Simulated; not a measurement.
## Predicting a coupling of 1 ML Fe on Ru(0001), fcc site, 1 substrate layers, relaxed from a short series in in-plane strain

One exchange coupling of 1 ML Fe on Ru(0001), fcc site, 1 substrate layers, relaxed was computed for several values of in-plane strain. Fit a simple law to all rows but one, and predict the row left out.

Calculated with an electronic-structure code; PBE; plane-wave spin-polarised DFT, collinear, PAW, exchange couplings from one run's states; PAW set soft_1.

In doubt: couplings from runs with rigid moments are approximate, which bears on exchange couplings and what follows from them.

## Step 1: The starting structure

The cell holds 4 atoms: 2 Ru and 2 Fe. Its edges and angles: a = 2.706 Å, b = 5.412 Å, c = 16.094 Å, α = 90.0°, β = 90.0°, γ = 120.0°. Relaxed from a cell built as: pseudomorphic film on a typed substrate lattice, hard-sphere layer spacings, unrelaxed, 14 A of vacuum. Vacuum lies along c.

## Step 2: The reference run

The input, input.yaml:

```yaml
crystal:
  lattice:
    - [2.70580027, 0.0, 0.0]
    - [-2.70580026, 4.68658354, 0.0]
    - [0.0, 0.0, 16.094468]
  atoms:
    - { symbol: Ru, position: [0.0, 0.0, 0.44039368] }
    - { symbol: Ru, position: [0.0, 0.5, 0.44039368] }
    - { symbol: Fe, position: [0.66666667, 0.166666665, 0.55960632], spin: 2.5 }
    - { symbol: Fe, position: [0.66666667, 0.666666665, 0.55960632], spin: -2.5 }
magnetization:
  spin_polarized: true
kpoints:
  mp_grid: { grid: [14, 7, 1] }
  band_path:
    path:
      - [0.0, 0.0, 0.0]
      - [-0.5, 0.5, 0.0]
      - [-0.5000000006, 6.0e-10, 0.0]
      - [-6.0e-10, -0.4999999994, 0.0]
      - [0.0, 0.0, 0.0]
    npoints: 11
hamiltonian:
  xc: pbe
  pseudopotentials: { kind: paw, paw: { folder: soft_1 } }
scf:
  occupations: { method: fermi_dirac, width: 0.1 }
  lower_state_search: "off"
output:
  write_bands: true
  eigenstates:
    nscf_kmesh: { grid: [22, 11, 1] }
    top_band: c48
    exchange_couplings: { magnetic: [{ species: Fe }], moments: rigid }
checkpoint:
  read: ground.run
```

The run is started by

```sh
$ dft run input.yaml --threads 4 --pin off --max-ram 8192MiB --backend cpu --events-out ev --progress --plain --runs-dir out
```

Numbers of over 12 decimals in the logs are rounded to 6 here.

The log of the run:

```text
[...]
k-point 0 ↑: bands = [... 28 lower, 0.4459, 1.1107, 1.1697, 1.7367, 1.9503, 2.2013, 2.7143, 2.7614, ... 6 higher]
  k-point 1 ↑: bands = [... 28 lower, 0.5957, 1.0155, 1.1063, 1.6231, 1.9113, 2.0092, 2.1452, 2.7920, ... 6 higher]
  k-point 2 ↑: bands = [... 28 lower, 0.3973, 0.8266, 1.1123, 1.2379, 1.4379, 1.9610, 2.0127, 2.4383, ... 6 higher]
  k-point 31 ↓: bands = [... 28 lower, 0.1695, 0.3972, 1.0830, 1.9537, 2.1175, 2.3236, 2.4168, 3.1495, ... 6 higher]
[key lines of the parts left out:]
SCF converged after 3 iterations
Magnetization: -0.0000 μB (32.0000 up, 32.0000 down)
Free energy (F): -20714.489301 eV
Fermi energy:    1.715928 eV
```

It took 1.8 min on 4 threads of Arm Neoverse V2, shared host; peak memory 1.4 GiB; 7.3 min of CPU time.

The state is antiferromagnetic, the couplings are taken by the formula for rigid moments, and E = −Σ J_ij e_i·e_j over ordered pairs of unit vectors. The series follows the Fe–Fe pairs at 2.71 Å that are the strongest in this run (other pairs at that distance have -12.7 to -12.7 meV and are not followed). The other runs scale the plane of the sheet and the atoms with it by 1 + ε, without relaxing, and converge the same order anew.

## Step 3: The series

| strain ε (%) | J (meV) | mean-field temperature (K) | largest moment (μB) | cheapest rotation on the mesh | gap |
| --- | --- | --- | --- | --- | --- |
| -4 | -10.86 | 284 | 2.15 | negative | none |
| -2 | -13.03 | 336 | 2.35 | negative | none |
| -1 | ? | ? | ? | ? | ? |
| 0 | -14.26 | 366 | 2.52 | negative | none |
| +1 | -14.78 | 375 | 2.60 | negative | none |
| +2 | -15.34 | 381 | 2.67 | negative | none |
| +4 | -16.67 | 383 | 2.79 | negative | none |

The cheapest rotation is the lowest energy of a small turn of the moments; a negative one marks a state that is not the lowest by its couplings. Wanted: J at strain ε = -1 %.

## Step 4: The fit

J is a net of several terms, and no law is assured; as a first guess try a power of the distance, |J| ∝ d^(−n), a straight line of ln|J| against ln(1 + ε): ln|J| = a + b ln(1 + ε), with n = −b.

| x = ln(1 + ε) | y = ln\|J\| | x − x̄ | y − ȳ | fit |
| --- | --- | --- | --- | --- |
| -0.04082 | 2.385 | -0.0421 | -0.256 | 2.425 |
| -0.02020 | 2.567 | -0.0215 | -0.0739 | 2.531 |
| 0 | 2.657 | -0.00132 | 0.0163 | 2.634 |
| 0.009950 | 2.693 | 0.00863 | 0.0521 | 2.685 |
| 0.01980 | 2.730 | 0.0185 | 0.0893 | 2.736 |
| 0.03922 | 2.814 | 0.0379 | 0.172 | 2.836 |

With x̄ = 0.001325 and ȳ = 2.641, least squares gives b = Σ(x − x̄)(y − ȳ)/Σ(x − x̄)² = 5.129 and a = ȳ − b x̄ = 2.634. At x = -0.01005 the line gives y = 2.583, so J = -13.2 meV.

## Step 5: Outcome

| Item | Value |
| --- | --- |
| J predicted by the fit | -13.2 meV |
| J of the withheld run | -13.7 meV |
| mean-field temperature of the withheld run | 353 K |
| largest moment of the withheld run | 2.44 μB |
| its cheapest rotation and gap | negative, none |

The fit predicts -13.2 meV, and the withheld run gave -13.7 meV: a miss of 3.5 %. The line holds the rows used within 5 % of J. The mean exponent is n = -5.1; between neighbouring rows it runs from -8.8 to -3.6. This coupling grows as the lattice expands, against what falling overlap alone would give. In 7 of the 7 runs the program gave no Tyablikov temperature (state not lowest). In every row the state is not the lowest by its own couplings, so another order may lie lower. Where the cheapest rotation is negative the state is not the lowest by its own couplings, or nearly so, and the mean-field temperature can be that of another order; the fit is made on J alone. At constrained moments the reference run gives -19.9 meV for these pairs.

Caveats: Computed site moments are counted inside spheres whose size follows the cell. Couplings at rigid moments can miss size and sign. Atoms were strained with the cell and not relaxed. Temperatures are mean-field values for classical spins, which lie above the model's own transition. Against total energies, these couplings put the other orders at 95 meV («ferro +», self-consistent 84) a magnetic atom above «antiferro q=(0,1/2,0) +−» (free energies at a smearing of 0.1 eV; pairs out to 5.4 Å, the last 1 Å of which moves the sums by up to 6.7 meV; q in fractions of the reciprocal vectors of the smallest cell). Left out of this account: 4 Monte Carlo runs that failed a check (kept pairs that miss the full mean field or do not join the spins in all directions, a cold end out of equilibrium, or a doubtful anisotropy). The program's own search for lower states was off in the run that this rests on.

[Logs and program files are shortened in this print: banners, set-up blocks, solver, clock and traceback lines can be left out without a mark of their own.]

[Logs are printed without paths, hosts, clocks, repeated set-up lines and the standing remarks that a program may print on its own settings, such as how far it seeks lower states.]

[Hosts, paths, dates, database ids (printed as entryN), source tags and the programs' standing remarks are cut or masked in the printed files.]

[Where a cell is said to come from a database of computed structures, the database is the Materials Project.]
